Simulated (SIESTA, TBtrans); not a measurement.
## Green-function transport: 3 layers of LiF(001) between Fe(100) leads (relaxed at zero bias, lead layers held)

Aim: how much does the transmission of 3 layers of LiF(001) between Fe(100) leads (relaxed at zero bias, lead layers held) hang on the level of theory, and what does each level cost? The current runs along the third cell vector; the first and last atoms are layers of the leads.

Method: PBE, numerical atomic orbitals (DZP), PseudoDojo norm-conserving files converted to PSML; other levels are named step by step, in the first sound run; inputs show where later runs differ, in SIESTA 5.4.2 and TBtrans 5.4.2.

## 1. Set-up

The cell holds 23 atoms: 17 Fe, 3 F and 3 Li. Its edges and angles: a = 2.830 Å, b = 2.830 Å, c = 31.100 Å, α = 90.0°, β = 90.0°, γ = 90.0°. Regions: left electrode layer, 6 atoms (6 Fe); scattering region, 11 atoms (5 Fe, 3 F and 3 Li); right electrode layer, 6 atoms (6 Fe). The structure's axis is c.

## 2. Relaxing the channel

Contact distances set the coupling to the leads, so they are relaxed before any transport step; the lead layers are held so that they stay copies of the electrode cell.

File RELAX.fdf:

```
SystemLabel RELAX
NumberOfAtoms 23
NumberOfSpecies 3
%block ChemicalSpeciesLabel
  1 26 Fe
  2 9 F
  3 3 Li
%endblock ChemicalSpeciesLabel
LatticeConstant 1.0 Ang
%block LatticeVectors
  2.830000 0.000000 0.000000
  0.000000 2.830000 0.000000
  0.000000 0.000000 31.100000
%endblock LatticeVectors
AtomicCoordinatesFormat Ang
%block AtomicCoordinatesAndAtomicSpecies
  0.000000 0.000000 0.707500 1
  1.415000 1.415000 2.122500 1
  0.000000 0.000000 3.537500 1
  1.415000 1.415000 4.952500 1
  0.000000 0.000000 6.367500 1
  1.415000 1.415000 7.782500 1
  0.000000 0.000000 9.197500 1
  1.415000 1.415000 10.612500 1
  1.415000 1.415000 12.812500 2
  0.000000 0.000000 12.812500 3
  0.000000 0.000000 14.842500 2
  1.415000 1.415000 14.842500 3
  1.415000 1.415000 16.872500 2
  0.000000 0.000000 16.872500 3
  1.415000 1.415000 19.072500 1
  0.000000 0.000000 20.487500 1
  1.415000 1.415000 21.902500 1
  0.000000 0.000000 23.317500 1
  1.415000 1.415000 24.732500 1
  0.000000 0.000000 26.147500 1
  1.415000 1.415000 27.562500 1
  0.000000 0.000000 28.977500 1
  1.415000 1.415000 30.392500 1
%endblock AtomicCoordinatesAndAtomicSpecies
%block DM.InitSpin
  1 2.50
  2 2.50
  3 2.50
  4 2.50
  5 2.50
  6 2.50
  7 2.50
  8 2.50
  15 2.50
  16 2.50
  17 2.50
  18 2.50
  19 2.50
  20 2.50
  21 2.50
  22 2.50
  23 2.50
%endblock DM.InitSpin
XC.Functional GGA
XC.Authors PBE
PAO.BasisSize DZP
PAO.EnergyShift 0.01 Ry
PAO.SplitNorm 0.15
Mesh.Cutoff 200 Ry
ElectronicTemperature 1200 K
Spin polarized
MaxSCFIterations 100
SCF.MustConverge false
SCF.DM.Tolerance 0.001
SCF.H.Tolerance 0.01 eV
SCF.Mixer.Method Pulay
SCF.Mixer.Weight 0.1
SCF.Mixer.History 8
WriteMullikenPop 1
PAO.Polarization.NonPerturbative true
%block kgrid.MonkhorstPack
  4 0 0 0.0
  0 4 0 0.0
  0 0 1 0.0
%endblock kgrid.MonkhorstPack
Diag.ParallelOverK true
MD.TypeOfRun Broyden
MD.Steps 14
MD.MaxForceTol 0.1 eV/Ang
MD.MaxDispl 0.15 Ang
Geometry.Must.Converge false
WriteForces true
WriteMDXmol true
%block Geometry.Constraints
  atom [1 -- 6]
  atom [18 -- 23]
%endblock Geometry.Constraints
```

The run is started by

```bash
$ OMP_NUM_THREADS=1 mpirun -n 4 siesta RELAX.fdf > relax.out
```

The log of the run:

```text
[set-up: chosen lines alone; mixer, timer, moment and ruler lines and repeats of a warning are left out throughout]
                           *  WELCOME TO SIESTA  *
reinit: Reading from file RELAX.fdf
reinit: System Label: RELAX
Semicore shell(s) with  8 electrons included in the valence for Fe
Semicore shell(s) with  2 electrons included in the valence for Li
%block PAO.Basis                 # Define Basis set
# WARNING: This information might be incomplete!
Fe                    5                    # Species label, number of l-shells
 n=3   0   1                         # n, l, Nzeta
   2.379
   1.000
 n=4   0   2                         # n, l, Nzeta
   6.575      4.796
   1.000      1.000
 n=3   1   1                         # n, l, Nzeta
   2.635
   1.000
 n=4   1   1                         # n, l, Nzeta
   6.575
   1.000
 n=3   2   2                         # n, l, Nzeta
   4.098      2.575
   1.000      1.000
F                     3                    # Species label, number of l-shells
 n=2   0   2                         # n, l, Nzeta
   3.215      2.050
   1.000      1.000
 n=2   1   2                         # n, l, Nzeta
   3.929      2.489
   1.000      1.000
 n=3   2   1                         # n, l, Nzeta
   3.929
   1.000
Li                    3                    # Species label, number of l-shells
 n=1   0   1                         # n, l, Nzeta
   2.447
   1.000
 n=2   0   2                         # n, l, Nzeta
   8.986      6.783
   1.000      1.000
 n=2   1   1                         # n, l, Nzeta
   8.986
   1.000
%endblock PAO.Basis
siesta: System type = bulk
initatomlists: Number of atoms, orbitals, and projectors:     23   380   369
redata: Spin configuration                          = collinear
redata: Mesh Cutoff                                 =   200.0000 Ry
redata: Max. number of SCF Iter                     =      100
Total number of electrons:   302.000000
siesta: k-grid: Number of k-points = 11
  [ 1 -- 6 ]
  [ 18 -- 23 ]
                        Begin Broyden opt. move =      0
Attempting to read DM from file... Failed...
InitMesh: MESH = 30 x 30 x 270 = 243000
InitMesh: Mesh cutoff (required, used) =   200.000   208.309 Ry
[...]
iscf     Eharris(eV)        E_KS(eV)     FreeEng(eV)     dDmax    Ef(eV) dHmax(eV)
   scf:    1   -60085.000905   -60431.042791   -60431.821500  0.520042 -2.300654 83.756109
   scf:    2    31633.121556   -30606.942048   -30607.468024  1.124346 -4.283711**********
   scf:    3   -34763.703238   -57563.690837   -57564.688738  1.086003 -3.351718530.672131
   scf:    4   -59901.025797   -59956.038686   -59956.809176  0.627330 -3.432807149.556611
   scf:    5   -60529.871375   -60522.721735   -60523.406122  0.286367 -3.899767 35.203100
   scf:    6   -60382.629235   -60505.955512   -60506.635442  0.253069 -4.225500 70.411041
   scf:    7   -60503.774362   -60517.690223   -60518.373323  0.030930 -4.240961 56.768835
   scf:    8   -60475.992836   -60550.863849   -60551.607376  0.217941 -4.546042 41.371713
   scf:    9   -60550.593827   -60555.624302   -60556.334258  0.104903 -4.748233 33.085174
   scf:   10   -60542.112703   -60553.299297   -60554.011019  0.084116 -4.751319 40.402025
   scf:   11   -60556.937038   -60568.734005   -60569.406766  0.121997 -4.856385 10.506425
   scf:   12   -60568.906854   -60569.356613   -60570.059223  0.032622 -4.780286  8.650252
[... 177 or more further cycles, with the geometry moves between them ...]
   scf:   13   -60570.938413   -60570.936439   -60571.588675  0.000438 -4.927701  0.465030
   scf:   14   -60570.931945   -60570.934676   -60571.586688  0.000521 -4.928760  0.581399
   scf:   15   -60570.934851   -60570.934897   -60571.587036  0.000346 -4.928519  0.563444
   scf:   16   -60570.925298   -60570.931340   -60571.583635  0.000754 -4.928680  0.796875
   scf:   17   -60570.893892   -60570.920084   -60571.573505  0.005223 -4.928298  1.149395
   scf:   18   -60570.915867   -60570.928396   -60571.581281  0.005650 -4.927505  0.782802
   scf:   19   -60570.888229   -60570.924152   -60571.577146  0.003020 -4.924082  0.929017
   scf:   20   -60570.936341   -60570.938918   -60571.591662  0.001936 -4.924843  0.159578
   scf:   21   -60570.939541   -60570.939418   -60571.592128  0.000386 -4.924602  0.051118
   scf:   22   -60570.939300   -60570.939371   -60571.592149  0.000263 -4.924273  0.030354
   scf:   23   -60570.939433   -60570.939408   -60571.592163  0.000105 -4.924219  0.017440
   scf:   24   -60570.939412   -60570.939411   -60571.592167  0.000124 -4.924033  0.008797
SCF Convergence by DM+H criterion
max |DM_out - DM_in|         :     0.0001237177
max |H_out - H_in|      (eV) :     0.0087965357
SCF cycle converged after 24 iterations
[...]
siesta: E_KS(eV) =           -60570.9394
[...]
Max    0.039484    constrained
[...]
outcoor: Relaxed atomic coordinates (Ang):
[...]
siesta: Final energy (eV):
siesta:  Band Struct. =  -10707.444929
siesta:       Kinetic =   28443.192181
siesta:       Hartree =   56591.348878
siesta:         Edftu =       0.000000
siesta:       Eso     =       0.000000
siesta:    Ext. field =       0.000000
siesta:         Exch. =   -8349.359026
siesta:         Corr. =    -478.363851
siesta:     Bulk bias =       0.000000
siesta:   Exch.-corr. =   -8827.722877
siesta:  Ion-electron = -143376.493983
siesta:       Ion-ion =    6598.736390
siesta:       Ekinion =       0.000000
siesta: D3 dispersion =       0.000000
siesta:         Total =  -60570.939411
siesta:         Fermi =      -4.924033
siesta: Atomic forces (eV/Ang):
siesta:      1   -0.000000    0.000000   -0.035689
siesta:      2   -0.000000    0.000000    0.039374
siesta:      3    0.000000   -0.000000   -0.012164
siesta:      4   -0.000000   -0.000000    0.012542
siesta:      5    0.000000    0.000000   -0.229640
siesta:      6   -0.000000   -0.000000   -0.208809
siesta:      7    0.000000    0.000000    0.033718
siesta:      8   -0.000000    0.000001   -0.025540
siesta:      9   -0.000000   -0.000000   -0.000332
siesta:     10    0.000000    0.000000   -0.008394
siesta:     11   -0.000000    0.000000   -0.001280
siesta:     12   -0.000000    0.000000    0.000754
siesta:     13   -0.000000   -0.000000    0.017234
siesta:     14    0.000000    0.000000    0.010797
siesta:     15    0.000000    0.000000    0.039484
siesta:     16   -0.000000   -0.000000    0.033159
siesta:     17    0.000001   -0.000000    0.009885
siesta:     18   -0.000000   -0.000000    0.296136
siesta:     19   -0.000000   -0.000000    0.034966
siesta:     20    0.000000    0.000000    0.022086
siesta:     21    0.000000   -0.000000   -0.035963
siesta:     22   -0.000000   -0.000000    0.033349
siesta:     23    0.000000   -0.000000    0.003351
siesta: ----------------------------------------
siesta:    Tot    0.000002    0.000002    0.029025
[...]
WARNING: BASIS_ENTHALPY and BASIS_HARRIS_ENTHALPY files are deprecated. They will be removed in future releases.
[...]
Mulliken Atomic Populations:
Atom #   charge [q] valence [e]      Sz [e]  Species
     1    -0.000914   16.000914    2.201756  Fe
     2     0.000294   15.999706    2.202265  Fe
     3    -0.001935   16.001935    2.190870  Fe
     4     0.001440   15.998560    2.191220  Fe
     5    -0.009282   16.009282    2.175530  Fe
     6     0.031221   15.968779    2.371359  Fe
     7    -0.187618   16.187618    2.284155  Fe
     8     0.334023   15.665977    2.985323  Fe
     9    -0.344723    7.344723    0.022626  F
    10     0.155774    2.844226   -0.045301  Li
    11    -0.400558    7.400558    0.000754  F
    12     0.443621    2.556379    0.011727  Li
    13    -0.344690    7.344690    0.022562  F
    14     0.156924    2.843076   -0.044535  Li
    15     0.333028   15.666972    2.985151  Fe
    16    -0.186354   16.186354    2.290796  Fe
    17     0.031353   15.968647    2.368321  Fe
    18    -0.013125   16.013125    2.157552  Fe
    19     0.003064   15.996936    2.192684  Fe
    20    -0.001847   16.001847    2.191924  Fe
    21     0.000726   15.999274    2.204773  Fe
    22    -0.001183   16.001183    2.202002  Fe
    23     0.000761   15.999239    2.196090  Fe
-------------------------------------------
 Total     0.000000               39.359604
[...]
Job completed
Job completed
```

The job ended after 7.8 min (4 MPI ranks of Arm Neoverse V2, shared host; peak memory 1.1 GiB).

Step by step:

| step | energy less that of the first step (eV) |
| --- | --- |
| 1 | 0.0000 |
| 2 | -0.0398 |
| 3 | -0.0676 |
| 4 | -0.0724 |
| 5 | -0.0729 |

The atoms that moved most (Å):

| atom | dx | dy | dz | length |
| --- | --- | --- | --- | --- |
| Fe15 | 0.000 | 0.000 | 0.057 | 0.057 |
| Fe8 | 0.000 | 0.000 | -0.052 | 0.052 |
| F13 | 0.000 | 0.000 | -0.033 | 0.033 |
| F9 | 0.000 | 0.000 | 0.032 | 0.032 |
| Fe7 | 0.000 | 0.000 | 0.020 | 0.020 |
| Fe16 | 0.000 | 0.000 | -0.018 | 0.018 |
| Li14 | 0.000 | 0.000 | 0.016 | 0.016 |
| Li10 | 0.000 | 0.000 | -0.015 | 0.015 |

The relaxed structure:

```cif
data_structure
_symmetry_space_group_name_H-M 'P 1'
_symmetry_Int_Tables_number 1
_cell_length_a 2.8300
_cell_length_b 2.8300
_cell_length_c 31.1000
_cell_angle_alpha 90.000
_cell_angle_beta 90.000
_cell_angle_gamma 90.000
_cell_volume 249.08
loop_
_atom_site_label
_atom_site_type_symbol
_atom_site_fract_x
_atom_site_fract_y
_atom_site_fract_z
_atom_site_occupancy
Fe1 Fe 0.00000 0.00000 0.02275 1
Fe2 Fe 0.50000 0.50000 0.06825 1
Fe3 Fe 0.00000 0.00000 0.11375 1
Fe4 Fe 0.50000 0.50000 0.15924 1
Fe5 Fe 0.00000 0.00000 0.20474 1
Fe6 Fe 0.50000 0.50000 0.25024 1
Fe7 Fe 0.00000 0.00000 0.29639 1
Fe8 Fe 0.50000 0.50000 0.33956 1
F9 F 0.50000 0.50000 0.41301 1
Li10 Li 0.00000 0.00000 0.41148 1
F11 F 0.00000 0.00000 0.47725 1
Li12 Li 0.50000 0.50000 0.47724 1
F13 F 0.50000 0.50000 0.54147 1
Li14 Li 0.00000 0.00000 0.54305 1
Fe15 Fe 0.50000 0.50000 0.61508 1
Fe16 Fe 0.00000 0.00000 0.65819 1
Fe17 Fe 0.50000 0.50000 0.70473 1
Fe18 Fe 0.00000 0.00000 0.74976 1
Fe19 Fe 0.50000 0.50000 0.79526 1
Fe20 Fe 0.00000 0.00000 0.84076 1
Fe21 Fe 0.50000 0.50000 0.88625 1
Fe22 Fe 0.00000 0.00000 0.93175 1
Fe23 Fe 0.50000 0.50000 0.97725 1
```

Numbers from this step:

| Item | Value |
| --- | --- |
| free energy | -60571.5922 eV |
| Fermi energy | -4.924 eV |
| orbitals | 380 |
| largest force component on a free atom | 0.03948 eV/Å |
| geometry steps | 6 |

Mulliken moment by atom:

| atom | Mulliken moment (μB) |
| --- | --- |
| Fe1 | 2.20 |
| Fe2 | 2.20 |
| Fe3 | 2.19 |
| Fe4 | 2.19 |
| Fe5 | 2.17 |
| Fe6 | 2.37 |
| Fe7 | 2.28 |
| Fe8 | 2.99 |
| F9 | 0.02 |
| Li10 | -0.05 |
| F11 | 0.00 |
| Li12 | 0.01 |
| F13 | 0.02 |
| Li14 | -0.04 |
| Fe15 | 2.98 |
| Fe16 | 2.29 |
| Fe17 | 2.37 |
| Fe18 | 2.16 |
| Fe19 | 2.19 |
| Fe20 | 2.19 |
| Fe21 | 2.21 |
| Fe22 | 2.20 |
| Fe23 | 2.20 |

The path lists 5 of the run's 6 geometries; the energy of the last one is missing from the table. From the first geometry to the last the energy changes by -0.0757 eV.

## 3. The electrode

This step: PBE, numerical atomic orbitals (DZP), PseudoDojo norm-conserving files converted to PSML; periodic bulk run (SIESTA 5.4.2).

System of this step: principal layer of the lead. The cell holds 6 atoms: 6 Fe. Cell: a = 2.830 Å, b = 2.830 Å, c = 8.490 Å, α = 90.0°, β = 90.0°, γ = 90.0°. The structure's axis is c.

The half-infinite leads enter through self-energies, which come from the Hamiltonian of one bulk principal layer. This run also gives the lead's Fermi level, to which the junction is matched.

File ELEC.fdf:

```
SystemLabel ELEC
NumberOfAtoms 6
NumberOfSpecies 3
%block ChemicalSpeciesLabel
  1 26 Fe
  2 9 F
  3 3 Li
%endblock ChemicalSpeciesLabel
LatticeConstant 1.0 Ang
%block LatticeVectors
  2.830000 0.000000 0.000000
  0.000000 2.830000 0.000000
  0.000000 0.000000 8.490000
%endblock LatticeVectors
AtomicCoordinatesFormat Ang
%block AtomicCoordinatesAndAtomicSpecies
  0.000000 0.000000 0.707500 1
  1.415000 1.415000 2.122500 1
  0.000000 0.000000 3.537500 1
  1.415000 1.415000 4.952500 1
  0.000000 0.000000 6.367500 1
  1.415000 1.415000 7.782500 1
%endblock AtomicCoordinatesAndAtomicSpecies
%block DM.InitSpin
  1 2.50
  2 2.50
  3 2.50
  4 2.50
  5 2.50
  6 2.50
%endblock DM.InitSpin
XC.Functional GGA
XC.Authors PBE
PAO.BasisSize DZP
PAO.EnergyShift 0.01 Ry
PAO.SplitNorm 0.15
Mesh.Cutoff 300 Ry
ElectronicTemperature 300 K
Spin polarized
MaxSCFIterations 200
SCF.MustConverge true
SCF.DM.Tolerance 0.0001
SCF.H.Tolerance 0.001 eV
SCF.Mixer.Method Pulay
SCF.Mixer.Weight 0.05
SCF.Mixer.History 10
WriteMullikenPop 1
PAO.Polarization.NonPerturbative true
%block kgrid.MonkhorstPack
  10 0 0 0.0
  0 10 0 0.0
  0 0 12 0.0
%endblock kgrid.MonkhorstPack
Diag.ParallelOverK true
TS.HS.Save true
TS.DE.Save true
```

The run is started by

```bash
$ OMP_NUM_THREADS=1 mpirun -n 4 siesta ELEC.fdf > periodic.lead.out
```

The log of the run:

```text
[set-up: chosen lines alone; mixer, timer, moment and ruler lines and repeats of a warning are left out throughout]
                           *  WELCOME TO SIESTA  *
reinit: Reading from file ELEC.fdf
reinit: System Label: ELEC
Semicore shell(s) with  8 electrons included in the valence for Fe
Semicore shell(s) with  2 electrons included in the valence for Li
%block PAO.Basis                 # Define Basis set
# WARNING: This information might be incomplete!
Fe                    5                    # Species label, number of l-shells
 n=3   0   1                         # n, l, Nzeta
   2.379
   1.000
 n=4   0   2                         # n, l, Nzeta
   6.575      4.796
   1.000      1.000
 n=3   1   1                         # n, l, Nzeta
   2.635
   1.000
 n=4   1   1                         # n, l, Nzeta
   6.575
   1.000
 n=3   2   2                         # n, l, Nzeta
   4.098      2.575
   1.000      1.000
F                     3                    # Species label, number of l-shells
 n=2   0   2                         # n, l, Nzeta
   3.215      2.050
   1.000      1.000
 n=2   1   2                         # n, l, Nzeta
   3.929      2.489
   1.000      1.000
 n=3   2   1                         # n, l, Nzeta
   3.929
   1.000
Li                    3                    # Species label, number of l-shells
 n=1   0   1                         # n, l, Nzeta
   2.447
   1.000
 n=2   0   2                         # n, l, Nzeta
   8.986      6.783
   1.000      1.000
 n=2   1   1                         # n, l, Nzeta
   8.986
   1.000
%endblock PAO.Basis
siesta: System type = bulk
initatomlists: Number of atoms, orbitals, and projectors:      6   114   108
redata: Spin configuration                          = collinear
redata: Mesh Cutoff                                 =   300.0000 Ry
redata: Max. number of SCF Iter                     =      200
Total number of electrons:    96.000000
siesta: k-grid: Number of k-points = 660
Attempting to read DM from file... Failed...
InitMesh: MESH = 30 x 30 x 90 = 81000
InitMesh: Mesh cutoff (required, used) =   300.000   310.579 Ry
[...]
iscf     Eharris(eV)        E_KS(eV)     FreeEng(eV)     dDmax    Ef(eV) dHmax(eV)
   scf:    1   -20381.368298   -20440.048893   -20440.059982  0.475369 -2.209516 11.373366
   scf:    2   -20449.030951   -20444.652220   -20444.663832  0.043651 -2.574338  9.788418
   scf:    3   -20460.742463   -20457.815958   -20457.829180  0.236741 -4.831752  0.725207
   scf:    4   -20457.658562   -20457.832666   -20457.846517  0.024425 -4.557237  0.845384
   scf:    5   -20458.079377   -20457.949096   -20457.963092  0.040020 -4.646375  0.310153
   scf:    6   -20457.978146   -20457.968395   -20457.982692  0.007377 -4.706254  0.057477
   scf:    7   -20457.971244   -20457.969821   -20457.984120  0.006964 -4.715805  0.030368
   scf:    8   -20457.968798   -20457.969661   -20457.984009  0.001794 -4.732223  0.047892
   scf:    9   -20457.970149   -20457.970004   -20457.984333  0.000801 -4.723089  0.004261
   scf:   10   -20457.970005   -20457.970004   -20457.984333  0.000055 -4.722985  0.003938
   scf:   11   -20457.969986   -20457.969996   -20457.984327  0.000164 -4.723678  0.007898
   scf:   12   -20457.970039   -20457.970021   -20457.984336  0.000212 -4.721644  0.001586
   scf:   13   -20457.970009   -20457.970016   -20457.984332  0.000209 -4.723428  0.004459
   scf:   14   -20457.970027   -20457.970022   -20457.984336  0.000182 -4.722310  0.000345
   scf:   15   -20457.970022   -20457.970022   -20457.984336  0.000004 -4.722329  0.000366
SCF Convergence by DM+H criterion
max |DM_out - DM_in|         :     0.0000037470
max |H_out - H_in|      (eV) :     0.0003657904
SCF cycle converged after 15 iterations
[...]
siesta: E_KS(eV) =           -20457.9700
[...]
Max    0.000000    constrained
[...]
siesta: Final energy (eV):
siesta:  Band Struct. =   -3498.850355
siesta:       Kinetic =    9405.909845
siesta:       Hartree =    4999.232672
siesta:         Edftu =       0.000000
siesta:       Eso     =       0.000000
siesta:    Ext. field =       0.000000
siesta:         Exch. =   -2746.903527
siesta:         Corr. =    -157.600973
siesta:     Bulk bias =       0.000000
siesta:   Exch.-corr. =   -2904.504501
siesta:  Ion-electron =  -19987.066088
siesta:       Ion-ion =  -11971.541950
siesta:       Ekinion =       0.000000
siesta: D3 dispersion =       0.000000
siesta:         Total =  -20457.970022
siesta:         Fermi =      -4.722329
[...]
WARNING: BASIS_ENTHALPY and BASIS_HARRIS_ENTHALPY files are deprecated. They will be removed in future releases.
[...]
Mulliken Atomic Populations:
Atom #   charge [q] valence [e]      Sz [e]  Species
     1     0.000000   16.000000    2.231032  Fe
     2    -0.000000   16.000000    2.231032  Fe
     3     0.000000   16.000000    2.231032  Fe
     4    -0.000000   16.000000    2.231032  Fe
     5     0.000000   16.000000    2.231032  Fe
     6    -0.000000   16.000000    2.231032  Fe
-------------------------------------------
 Total     0.000000               13.386195
[...]
Job completed
Job completed
```

It took 58 s on 4 MPI ranks; peak memory 0.77 GiB.

Numbers from this step:

```yaml
free_energy: -20457.9843 eV
fermi_energy: -4.722 eV
orbitals: 114
largest_coupling_past_the_next_principal_layer: 0 eV
```

Mulliken moment by atom:

| atom | Mulliken moment (μB) |
| --- | --- |
| Fe1 | 2.23 |
| Fe2 | 2.23 |
| Fe3 | 2.23 |
| Fe4 | 2.23 |
| Fe5 | 2.23 |
| Fe6 | 2.23 |

SIESTA lists orbital radii in bohr. The longest on the lead's atoms, 6.58 bohr, is 3.48 Å, so two such orbitals overlap up to 6.96 Å; the nearest atoms of layers two apart are 10.11 Å apart. The projectors of the pseudopotentials let the Hamiltonian reach a little farther than the overlap.

The open system couples each principal layer to its neighbours alone. The stored Hamiltonian has no element past the next layer.

(Continued in part 2 of 4.)

[Logs are printed without paths, hosts, clocks, repeated set-up lines and the standing remarks that a program may print on its own settings, such as how far it seeks lower states.]

[Hosts, paths, dates, database ids (printed as entryN), source tags and the programs' standing remarks are cut or masked in the printed files.]

[The hand estimate by Mott's formula is printed only where it lies within 25 % of the full integral.]
